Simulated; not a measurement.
# Simulated STM of H-type TaOSe, 2 layers, 3R stacking, part 2 of 2

What would an STM show on H-type TaOSe, 2 layers, 3R stacking at several biases?

Plane-wave DFT, LDA, built-in PAW (the session's first sound run).

So far. Step 2 (Relaxation): The lattice constant a goes from 3.247 to 3.155 Å.

### Step 3. Images and spectra (continued)

States from -2 to 0 eV. The planar mean of the window's density by height over the top atom:

```
height over the top atom (Å)  planar mean of the window's density (e/Å³)
                        1.50                                      9.2e-4
                        1.75                                      4.0e-4
                        2.00                                      1.8e-4
                        2.25                                      7.8e-5
                        2.50                                      3.5e-5
                        2.75                                      1.5e-5
                        3.00                                      6.9e-6
                        3.25                                      3.1e-6
                        3.50                                      1.4e-6
                        3.75                                      6.3e-7
                        4.00                                      2.9e-7
                        4.25                                      1.3e-7
                        4.50                                      6.0e-8
                        4.75                                      2.8e-8
                        5.00                                      1.3e-8
                        5.25                                      6.0e-9
                        5.50                                      2.8e-9
                        5.75                                      1.3e-9
                        6.00                                     6.1e-10
                        6.25                                     2.9e-10
                        6.50                                     1.4e-10
                        6.75                                     6.5e-11
                        7.00                                     3.1e-11
```

Projected DOS per atom over height of the atomic layer and energy from the Fermi level. Layers: Se Ta O Se Ta O from below.

Values in states/eV, 22 rows by 6 columns, each cell a mean:
```
0.88 2.81 0.33 0.90 2.77 0.33
0.43 0.96 0.09 0.43 1.11 0.12
0.57 1.66 0.16 0.62 1.88 0.18
0.38 1.43 0.13 0.29 1.18 0.09
0.01 0.08 0.00 0.01 0.04 0.00
0.00 0.01 0.01 0.00 0.01 0.01
0.01 0.11 0.05 0.02 0.11 0.05
0.03 0.22 0.09 0.03 0.22 0.10
0.03 0.29 0.09 0.03 0.30 0.10
0.23 1.67 0.36 0.24 1.66 0.37
0.16 1.11 0.27 0.17 1.12 0.27
0.26 0.34 0.02 0.27 0.34 0.02
0.85 0.61 0.05 0.85 0.61 0.05
0.67 0.37 0.07 0.67 0.37 0.07
1.95 0.62 0.56 2.17 0.64 0.58
1.58 0.38 0.49 1.36 0.33 0.41
0.40 0.14 0.10 0.42 0.16 0.09
0.71 0.21 0.17 0.60 0.18 0.17
0.51 0.15 0.13 0.50 0.14 0.15
0.44 0.09 0.25 0.44 0.09 0.27
0.65 0.14 0.68 0.63 0.13 0.68
0.34 0.18 0.81 0.34 0.27 1.13
```
Columns: height of the atomic layer (Å) from 8.5 to 16.9 (not evenly spaced); rows upwards: energy from the Fermi level (eV) from -4.97 to 3.92.

Site moment by atom:

```
atom  site moment (μB)
 Se1             0.019
 Ta2             0.114
  O3             0.049
 Se4             0.022
 Ta5             0.121
  O6             0.053
```

Spin density in the ca plane at fractional y = 0.667, with atoms of Se and O and Ta within 0.2 Å of it.

Values in units of 1e-2 e/Å³, 5 rows by 16 columns, each cell a mean:
```
0.0 0.0 0.0 0.0 0.0 0.0 0.1 0.1 2.1 2.9 0.2 0.0 0.3 0.4 1.8 0.5
0.0 0.0 0.0 0.0 0.0 0.0 0.2 0.3 1.6 1.7 0.3 0.0 0.3 0.4 2.7 0.9
0.0 0.0 0.0 0.0 0.0 0.0 0.1 0.2 0.3 1.4 1.9 0.0 0.1 0.9 3.5 1.7
0.0 0.0 0.0 0.0 0.0 0.0 0.0 0.0 0.1 2.1 2.9 0.1 0.1 1.3 3.2 1.9
0.0 0.0 0.0 0.0 0.0 0.0 0.2 0.4 1.1 1.1 0.5 0.0 0.2 0.5 3.5 1.3
```
Columns run along c (16.0 Å, from fractional 0.05 to 0.68 of the cell), rows up along a (3.2 Å). Atoms in or near the plane, at fractional coordinates: Se at (0.33, 0.33), O at (0.44, 0.33), Ta at (0.63, 0.33).

Band density in the ca plane at fractional y = 0.667, with atoms of Se and O and Ta within 0.2 Å of it.

Ten even steps from '0' (-0.01 Å⁻³) to '9' (0.19 Å⁻³), each cell a mean:
```
00000000000000000001111355211000011111222210
00000000000000000001111355211000011111122110
00000000000000000011111233111000011111234311
00000000000000000012221111122100001111246421
00000000000000000010011001587210000112554333
00000000000000000010011001697210000112653343
00000000000000000012221111232100001111246422
00000000000000000011111232111100001111235311
```
Columns run along c (16.0 Å, from fractional 0.05 to 0.68 of the cell), rows up along a (3.2 Å). Atoms in or near the plane, at fractional coordinates: Se at (0.33, 0.33), O at (0.44, 0.33), Ta at (0.63, 0.33).

Band density in the ca plane at fractional y = 0.667, with atoms of Se and O and Ta within 0.2 Å of it.

Ten even steps from '0' (-0.10 Å⁻³) to '9' (0.29 Å⁻³), each cell a mean:
```
22222222222222333444564322223345554443322222
22222222222222333344564322223345554443322222
22222222222223455554543332222345555554332222
22222222222233567654333443222233445676533222
22222222222234521443236985322223346656643222
22222222222234510443236995322223346655643222
22222222222234567654333443222233445677533222
22222222222223456554443332222344555554332222
```
Columns run along c (16.0 Å, from fractional 0.11 to 0.74 of the cell), rows up along a (3.2 Å). Atoms in or near the plane, at fractional coordinates: Se at (0.33, 0.33), O at (0.44, 0.33), Ta at (0.63, 0.33).

By hand: a state at energy E under a flat barrier decays with κ = 0.512 √(barrier in eV) Å⁻¹. For the window at +0.8 V the mean barrier is 5.70 − (+0.40) = 5.30 eV, so κ = 1.18 Å⁻¹ for states at the zone centre; the fit gives 1.34 Å⁻¹. It is larger, as for states with momentum along the surface, which decay faster.

Over the biases and setpoints the corrugation runs from 0.049 to 0.36 Å.

### Step 4. The same run with other settings

A run with a changed input: it repeats the earlier run that gave the images with kpoints.mp_grid.grid from [24, 24, 1] to [5, 5, 1]; its output block differs too.

input.yaml

```yaml
crystal:
  lattice:
    - [3.1548656152, 0.0, 0.0]
    - [-1.5774328076, 2.7321937683, 0.0]
    - [0.0, 0.0, 25.4365770565]
  atoms:
    - { symbol: Se, position: [0.3333333333, 0.6666666667, 0.3341644586], spin: 0.02 }
    - { symbol: Ta, position: [0.0, 0.0, 0.4046046721], spin: 0.11 }
    - { symbol: O, position: [0.3333333333, 0.6666666667, 0.4440048509], spin: 0.05 }
    - { symbol: Se, position: [0.6666666667, 0.3333333333, 0.5560195412], spin: 0.02 }
    - { symbol: Ta, position: [0.3333333333, 0.6666666667, 0.6266233574], spin: 0.11 }
    - { symbol: O, position: [0.6666666667, 0.3333333333, 0.6658355414], spin: 0.05 }
magnetization:
  spin_polarized: true
kpoints:
  mp_grid: { grid: [5, 5, 1] }
hamiltonian:
  xc: lda
scf:
  occupations: { method: fermi_dirac, width: 0.05 }
  convergence: { dr2_threshold: 1.0e-09 }
  n_extra_bands: 13
efield:
  axis: 3
  dipole_correction: true
  ramp_position: 0.97
  ramp_width: 0.06
output:
  band_densities: [{ e_range: [-2.0, 0] }, { e_range: [0, 2.0] }]
  write_potential: true
  write_density: true
  volumetric_format: npy
```

On the command line:

```bash
$ dft run input.yaml --threads 4 --pin off --max-ram 6144MiB --backend cpu --events-out ev --progress --plain --runs-dir out
```

Wall time 15 s (4 threads of Arm Neoverse N1, shared host); peak memory 0.63 GiB; 56 s of CPU time.

```
                                                   quantity  this run  earlier run  difference
                             work function, upper face (eV)     5.720        5.702       0.018
                             work function, lower face (eV)     5.393        5.397     -0.0036
                              dipole along the normal (e·Å)  -0.01556     -0.01452     -0.0010
                                          total moment (μB)   0.05255       0.8291       -0.78
                               decay constant at -2 V (Å⁻¹)     1.613        1.572       0.041
               corrugation at -2 V, setpoint from 2.5 Å (Å)    0.3001       0.2506       0.049
corrugation at -2 V, setpoint from 2.5 Å, polarised tip (Å)    0.2948       0.2197       0.075
                               decay constant at +2 V (Å⁻¹)     1.080        1.110      -0.030
               corrugation at +2 V, setpoint from 2.5 Å (Å)    0.2191       0.2660      -0.047
```

What moves beyond 0.01 in its unit (for the dipole 0.5 % and 5e-5 e·Å, for corrugations under 0.1 Å a tenth of their size): total moment (-0.777 μB), dipole along the normal (-0.00104 e·Å), corrugation at -2 V, setpoint from 2.5 Å, polarised tip (+0.0751 Å), corrugation at -2 V, setpoint from 2.5 Å (+0.0495 Å) and corrugation at +2 V, setpoint from 2.5 Å (-0.0468 Å), among others.

The change shows in the results, which are not taken further.

### Step 5. A changed input

An input spoilt on purpose, to show how the run answers: it repeats the earlier run that gave the images with scf.convergence.dr2_threshold from 1e-09 to -1e-06, and scf.max_iter set to 75; its output block differs too.

input.yaml, as its differences from that of step 4:

```diff
@@ -15,3 +15,3 @@
 kpoints:
-  mp_grid: { grid: [5, 5, 1] }
+  mp_grid: { grid: [24, 24, 1] }
 hamiltonian:
@@ -20,4 +20,5 @@
   occupations: { method: fermi_dirac, width: 0.05 }
-  convergence: { dr2_threshold: 1.0e-09 }
+  convergence: { dr2_threshold: -1.0e-06 }
   n_extra_bands: 13
+  max_iter: 75
 efield:
```

It took 0.03 s on 4 threads; peak memory 0.036 GiB.

The input was rejected at the start.

The program's message: “Error: invalid value for `scf.convergence.dr2_threshold`: must be finite and > 0; got -0.000001 eV”

The fault put into the input: a threshold that can't be met.

### Step 6. What came out

```json
{
 "work function": "5.70 eV",
 "filled states, sample bias -0.8 V, setpoint the mean density at 2.5 Å": "corrugation 0.10 Å, highest over O",
 "filled states, sample bias -0.8 V, setpoint the mean density at 4 Å": "corrugation 0.10 Å, highest 1.8 Å off the nearest upper atom (O)",
 "filled states, sample bias -2 V, setpoint the mean density at 2.5 Å": "corrugation 0.25 Å, highest over O",
 "filled states, sample bias -2 V, setpoint the mean density at 4 Å": "corrugation 0.071 Å, highest 1.8 Å off the nearest upper atom (O)",
 "filled states, sample bias -3 V, setpoint the mean density at 2.5 Å": "corrugation 0.36 Å, highest over O",
 "filled states, sample bias -3 V, setpoint the mean density at 4 Å": "corrugation 0.11 Å, highest over O",
 "empty states, sample bias +0.8 V, setpoint the mean density at 2.5 Å": "corrugation 0.27 Å, highest over O",
 "empty states, sample bias +0.8 V, setpoint the mean density at 4 Å": "corrugation 0.077 Å, highest over O",
 "empty states, sample bias +2 V, setpoint the mean density at 2.5 Å": "corrugation 0.27 Å, highest over O",
 "empty states, sample bias +2 V, setpoint the mean density at 4 Å": "corrugation 0.049 Å, highest over O",
 "empty states, sample bias +3 V, setpoint the mean density at 2.5 Å": "corrugation 0.31 Å, highest over Ta",
 "empty states, sample bias +3 V, setpoint the mean density at 4 Å": "corrugation 0.17 Å, highest over Ta"
}
```

**Reading.** The bright spots lie over O or, by bias and height, over a site between the upper atoms in the filled states and over O or, by bias and height, over Ta in the empty states, with corrugations from 0.049 to 0.36 Å. Between 3 and 5 Å the density falls as exp(−2κz) with κ from 1.11 to 1.57 Å⁻¹, so the current drops by a factor of 9.2 to 23 per ångström. A spin-polarised tip changes the corrugation; over all biases run the largest change is from 0.27 to 0.31 Å. The Tersoff-Hamann model takes an s-wave tip and leaves out forces between tip and sample. Images nearer than 3 Å are at the edge of what it can describe. The magnetic order is the one reached from the typed start; other orders were not compared. Spin-orbit coupling is left out, which matters for the bands of elements this heavy.

[Logs are printed without paths, hosts, clocks, repeated set-up lines and the standing remarks that a program may print on its own settings, such as how far it seeks lower states.]

[Hosts, paths, dates, database ids (printed as entryN), source tags and the programs' standing remarks are cut or masked in the printed files.]
